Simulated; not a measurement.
**CsSe4Cl (built on the sites of a database entry of CsClO4): from the cell to its phonons**

Wanted: vibrations and spectra of CsSe4Cl (built on the sites of a database entry of CsClO4); the cell is already relaxed. After the zone centre comes a 2×2×2 q mesh on a 6×6×6 k mesh.

Main program and level: unnamed code; DFT PBEsol, scalar-relativistic, plane waves, PAW.

The structure was built from a prototype and need not be the compound's stable phase.

## Step 1: Set-up

The structure is cubic, space group F-43m (No. 216). The conventional cell has a = 9.832 Å, b = 9.832 Å, c = 9.832 Å, α = 90.00°, β = 90.00°, γ = 90.00°. Cs has 12 Se at 4.02 Å nearest. Nearest to Cl lie 4 Se at 2.57 Å. Nearest to Se lie 1 Cl at 2.57 Å and 3 Se at 2.75 Å and 3 Cs at 4.02 Å. Farther neighbours and most contacts between anions are not listed.

## Step 2: Zone-centre response

The cell comes from relaxations at this level that are not shown. The zone centre comes first: it holds the modes that light can see, as far as symmetry allows. No field response is asked, since the mesh shows no gap.

input.yaml reads:

```yaml
crystal:
  lattice:
    - [0.0, 4.9159952897, 4.9159952897]
    - [4.9159952897, 0.0, 4.9159952897]
    - [4.9159952897, 4.9159952897, 0.0]
  atoms:
    - { symbol: Cs, position: [0.5, 0.5, 0.5] }
    - { symbol: Cl, position: [0.0, 0.0, 0.0] }
    - { symbol: Se, position: [0.1512066266, 0.1512066266, 0.1512066266] }
    - { symbol: Se, position: [0.5463801201, 0.1512066266, 0.1512066266] }
    - { symbol: Se, position: [0.1512066266, 0.1512066266, 0.5463801201] }
    - { symbol: Se, position: [0.1512066266, 0.5463801201, 0.1512066266] }
kpoints:
  mp_grid: { grid: [6, 6, 6] }
hamiltonian:
  xc: pbesol
scf:
  occupations: { method: methfessel_paxton, width: 0.2 }
output:
  eigenvalues: true
phonons:
  method: dfpt
```

Started as:

```sh
> dft run input.yaml --threads 8 --pin off --max-ram 14336MiB --backend cpu --events-out ev --progress --plain --runs-dir out
```

Numbers of over 12 decimals in the logs are rounded to 6 here.

Log:

```text
Engine: dft, x86_64-unknown-linux-gnu
Pseudopotentials: kind: paw
Pseudopotential: Cs, paw, valence charge 9, recommended cutoff 420 eV (normal), Cs.paw
Pseudopotential: Cl, paw, valence charge 7, recommended cutoff 420 eV (normal), Cl.paw
Pseudopotential: Se, paw, valence charge 16, recommended cutoff 420 eV (normal), Se.paw
Functional definition: PBEsol
  exchange = pbesol_x
  correlation = pbesol_c
Crystal: 6 atoms, lattice volume = 237.610 Å³
Basis set: ecut = 420 eV, 4645 PW (Γ), exchange–correlation on 96×96×96 points (8 copies of the dense FFT grid, shifted against one another)
Bands: 48, of which v1, the nominal top of the filled ones, is band 40 counted from 1 (39 counted from 0)
Symmetry: 24 space group operations
k-points: 68 of 216 (irreducible under 2 space group operations, time reversal used)
Non-local potential: Cs, projectors of the file, l = 0: 3, l = 1: 2, l = 2: 2, l = 3: 2
Non-local potential: Cl, projectors of the file, l = 0: 2, l = 1: 2, l = 2: 2
Non-local potential: Se, projectors of the file, l = 0: 2, l = 1: 2, l = 2: 3, l = 3: 1
PAW form: soft (Blöchl's): semilocal exchange-correlation on the pseudo side does not see the compensation charge
PAW frozen core: Cs, regenerated for the run's functional, and the local potential with it (the file was generated under x = pbe(κ = 0.804, μ = 0.219515), c = pbe(β = 0.066725))
PAW frozen core: Cl, regenerated for the run's functional, and the local potential with it (the file was generated under x = pbe(κ = 0.804, μ = 0.219515), c = pbe(β = 0.066725))
PAW frozen core: Se, regenerated for the run's functional, and the local potential with it (the file was generated under x = pbe(κ = 0.804, μ = 0.219515), c = pbe(β = 0.066725))
PAW one-centre angular grid: Cs, 194 points (default); XC on 64 Gauss nodes
PAW one-centre angular grid: Cl, 110 points (default); XC on 64 Gauss nodes
PAW one-centre angular grid: Se, 590 points (default); XC on 64 Gauss nodes
Initial density: superposition of atomic densities (neutral atoms: chi_scale 0, normalization atom), corrected by the library's trained network
Initial wavefunctions: pseudopotential atomic-orbital guess
Functional: x = pbesol(κ = 0.804, μ = 0.123457), c = pbesol(β = 0.046)
SCF iter   1: F=—  HF=-28342.950441 eV  |F-HF|=—  |Δ(HF+E_count)|=         —  Δρ=2.78e-3  dr2=2.32e-2  ethr=1.77e-3  ⟨swp⟩=7.3  Hψ=12832  notcnv=0
preconditioner: auto → LDOS  [metal: Δε(μ)=0.018 eV  Ē_g=9.570 eV  σ=0.200 eV  W_gap=0.08  n_scr=58 (ndim 8)  ℏωp=14.8 eV  f_vac=0.266  D(μ)=9.06/eV (n_scr^D=64)  β→1.0]
SCF iter   2: F=—  HF=-28342.952201 eV  |F-HF|=—  |Δ(HF+E_count)|=   1.76e-3  S|Δr|=    0.00e0  Δρ=1.33e-3  dr2=5.55e-3  ethr=2.90e-5  ⟨swp⟩=3.0  Hψ=7558  notcnv=0
SCF iter   3: F=—  HF=-28342.950786 eV  |F-HF|=—  |Δ(HF+E_count)|=   1.42e-3  S|Δr|=    0.00e0  Δρ=4.12e-4  dr2=9.92e-4  ethr=6.94e-6  ⟨swp⟩=2.0  Hψ=5898  notcnv=0
SCF iter   4: F=—  HF=-28342.950643 eV  |F-HF|=—  |Δ(HF+E_count)|=   1.42e-4  S|Δr|=    0.00e0  Δρ=1.40e-4  dr2=6.56e-5  ethr=1.24e-6  ⟨swp⟩=2.0  Hψ=3916  notcnv=0
SCF iter   5: F=—  HF=-28342.950679 eV  |F-HF|=—  |Δ(HF+E_count)|=   3.53e-5  S|Δr|=    0.00e0  Δρ=4.37e-5  dr2=1.26e-5  ethr=8.20e-8  ⟨swp⟩=2.0  Hψ=4470  notcnv=0
SCF iter   6: F=—  HF=-28342.950683 eV  |F-HF|=—  |Δ(HF+E_count)|=   4.34e-6  S|Δr|=    0.00e0  Δρ=1.51e-5  dr2=1.24e-6  ethr=1.57e-8  ⟨swp⟩=2.5  Hψ=5822  notcnv=0
SCF iter   7: F=—  HF=-28342.950615 eV  |F-HF|=—  |Δ(HF+E_count)|=   6.77e-5  S|Δr|=    0.00e0  Δρ=4.83e-6  dr2=6.44e-8  ethr=1.56e-9  ⟨swp⟩=2.0  Hψ=5898  notcnv=0
SCF iter   8: F=—  HF=-28342.950615 eV  |F-HF|=—  |Δ(HF+E_count)|=   2.47e-8  S|Δr|=    0.00e0  Δρ=1.45e-6  dr2=7.18e-9  ethr=8.04e-11  ⟨swp⟩=2.0  Hψ=4461  notcnv=0
SCF iter   9: F=—  HF=-28342.950615 eV  |F-HF|=—  |Δ(HF+E_count)|=   4.89e-9  S|Δr|=    0.00e0  Δρ=2.51e-7  dr2=1.76e-10  ethr=8.98e-12  ⟨swp⟩=2.0  Hψ=4475  notcnv=0
SCF iter  10: F=-28342.950615 eV  HF=-28342.950615 eV  |F-HF|=1.46e-11  |Δ(HF+E_count)|=  8.37e-11  S|Δr|=    0.00e0  Δρ=5.43e-8  dr2=9.35e-12  ethr=1.00e-12  ⟨swp⟩=9.9  Hψ=19512  notcnv=0
SCF 1 converged in 10 iterations: F = -28342.950615 eV  dr2 = 9.35e-12
  greatest PAW one-centre occupation: 1.000 electrons in one spin orbital (limit 2), on the Se atom at site 2 (counted from 0), in its partial waves of l = 2
DFPT response loops at Γ: preconditioner auto → none (partly filled bands, converged f_vac=0.263); β = 0.50; Broyden in place of MSR1
SCF converged after 10 iterations
Stability not checked: this state was not tested for a lower state beside it, because cold or Methfessel-Paxton smearing, or corrected tetrahedra, fill the levels in a way that the test cannot read (fill_not_monotonic; see scf.lower_state_search)
Free energy (F): -28342.950615 eV
Harris-Foulkes:  -28342.950615 eV  (|F-HF|=1.46e-11)
Internal energy: -28342.934769 eV  (E = F + TS)
E sigma→0 (E₀):  -28342.946654 eV
Entropy (-TS):   -0.015846 eV (-2.641 meV/atom)
Fermi energy:    3.989491 eV
--- Per-component energies (eV) ---
  E_band       = -1915.271853
  E_kinetic    = 771.227438
  E_local      = -14508.181102  (includes V_loc(G=0)·N_el)
  E_nonlocal   = -2305.615033
  E_hartree    = 6957.268681
  E_xc         = -688.172817
  E_vxc        = -634.569273  (∫ρ·V_xc dr)
  E_paw        = -13098.603499  (= ΣΔE_a)
  E_vpaw       = 847.330826  (= ΣTr[D̂ρ^β])
  E_aug_tail   = -0.002249  (compensation charges beyond the density's cutoff)
  E_ewald      = -5475.112582
  E_core_change = 4.256394  (= ΣΔE_core)
  E_smearing   = -0.015846  (= −TS)
  E_closure    = 0.000000  (closes the sum)
  Σ components = -28342.950615   (vs F -28342.950615, Δ=0.00e0)
--- Band table (eV; the first three rows and the last of 68) ---
  k-point 0: bands = [... 36 lower, 1.7061, 1.7061, 4.2334, 4.2334, 4.2334, 5.0009, 5.0009, 5.0009, ... 4 higher]
  k-point 1: bands = [... 36 lower, 1.6140, 1.6140, 4.0577, 4.0577, 4.2366, 4.9679, 5.1499, 5.1499, ... 4 higher]
  k-point 2: bands = [... 36 lower, 1.4354, 1.4354, 3.8148, 3.8148, 4.2431, 4.9292, 5.3454, 5.3454, ... 4 higher]
  k-point 67: bands = [... 36 lower, 1.3601, 1.3601, 3.7184, 3.7184, 4.2463, 4.9164, 5.4205, 5.4205, ... 4 higher]
--- Phonons (Γ-DFPT): 3 representative perturbations + reference, on 68 of 216 k-points (Σ response iterations 10) ---
  k mesh reduced under 2 symmetry operations, with k and −k counted as one. Each operation leaves every solved perturbation unchanged. A smaller set is not used because it would not reduce the number of displacements times k-points to solve
  ASR residual: 9.239e-5 → 0.000e0 eV/Å²; symmetrization residual: 3.772e-6 eV/Å²
  ASR residual per site (eV/Å²): 9.24e-5 2.83e-5 3.75e-5 3.75e-5 3.75e-5 3.75e-5
  Γ frequencies (cm⁻¹): -128.99 -128.99 -128.99 -110.69 -110.69 0.00 0.00 0.00 30.01 30.01 30.01 44.14 44.14 44.14 149.21 149.21 149.21 229.63
  non-analytic LO–TO correction: not included (Born effective charges unavailable; polar crystals: no LO–TO splitting at Γ)
```

The job ended after 34 s (8 threads of Intel Xeon Platinum 8488C (Sapphire Rapids), shared host; peak memory 3 GiB; 4.1 min of CPU time).

In the SCF lines HF is the Harris–Foulkes energy and dr2 the Hartree energy of the density residual, in eV; the loop may stop once dr2 is under the threshold and the program's other checks hold. Hψ counts applications of the Hamiltonian.

This step gave:

| Quantity | Value |
| --- | --- |
| volume per atom | 39.60 Å³ |
| gap on the k-mesh | 0 eV |
| sum-rule residual before enforcement | 9.24e-5 eV/Å² |
| point group | -43m |
| highest optical mode at the zone centre (no LO-TO term) | 229.6 cm⁻¹ |
| lowest optical zone-centre mode | -129.0 cm⁻¹ |

Patterns of degenerate modes are one choice out of their space. Modes at Γ, with each element's share of the kinetic energy (negative means imaginary):

```
mode  frequency (cm⁻¹)  symmetry  Cs %  Cl %  Se %
   1            -129.0        T2     1     1    99
   2            -129.0        T2     1     1    99
   3            -129.0        T2     1     1    99
   4            -110.7         E     0     0   100
   5            -110.7         E     0     0   100
   6               0.0  acoustic    27     7    65
   7               0.0  acoustic    27     7    65
   8               0.0  acoustic    27     7    65
   9              30.0        T2    72     3    25
  10              30.0        T2    72     3    25
  11              30.0        T2    72     3    25
  12              44.1        T1     0     0   100
  13              44.1        T1     0     0   100
  14              44.1        T1     0     0   100
  15             149.2        T2     0    89    11
  16             149.2        T2     0    89    11
  17             149.2        T2     0    89    11
  18             229.6        A1     0     0   100
```

Displacements in mode 3 (-129.0 cm⁻¹), the largest set to 1:
```
Cs1 -0.12 -0.06 -0.03
Cl2  0.24  0.11  0.06
Se3 -0.46 -0.82 -0.99
Se4  0.50  0.53  0.36
Se5 -0.14 -0.51  1.00
Se6  0.18  0.84 -0.35
```

Displacements in mode 18 (229.6 cm⁻¹), the largest set to 1:
```
Cs1  0.00  0.00  0.00
Cl2  0.00  0.00  0.00
Se3  1.00  1.00  1.00
Se4  1.00 -1.00 -1.00
Se5 -1.00 -1.00  1.00
Se6 -1.00  1.00 -1.00
```

Before it was imposed, the acoustic sum rule was missed by 9.2e-5 eV/Å². Small misses are needed for a sound result but don't prove that mesh and cutoff are converged. The lowest optical mode is imaginary, 129.0i cm⁻¹, so the energy falls along it.

(Part 1 of 2 ends here.)

[Logs are printed without paths, hosts, clocks, repeated set-up lines and the standing remarks that a program may print on its own settings, such as how far it seeks lower states.]

[Hosts, paths, dates, database ids (printed as entryN), source tags and the programs' standing remarks are cut or masked in the printed files.]
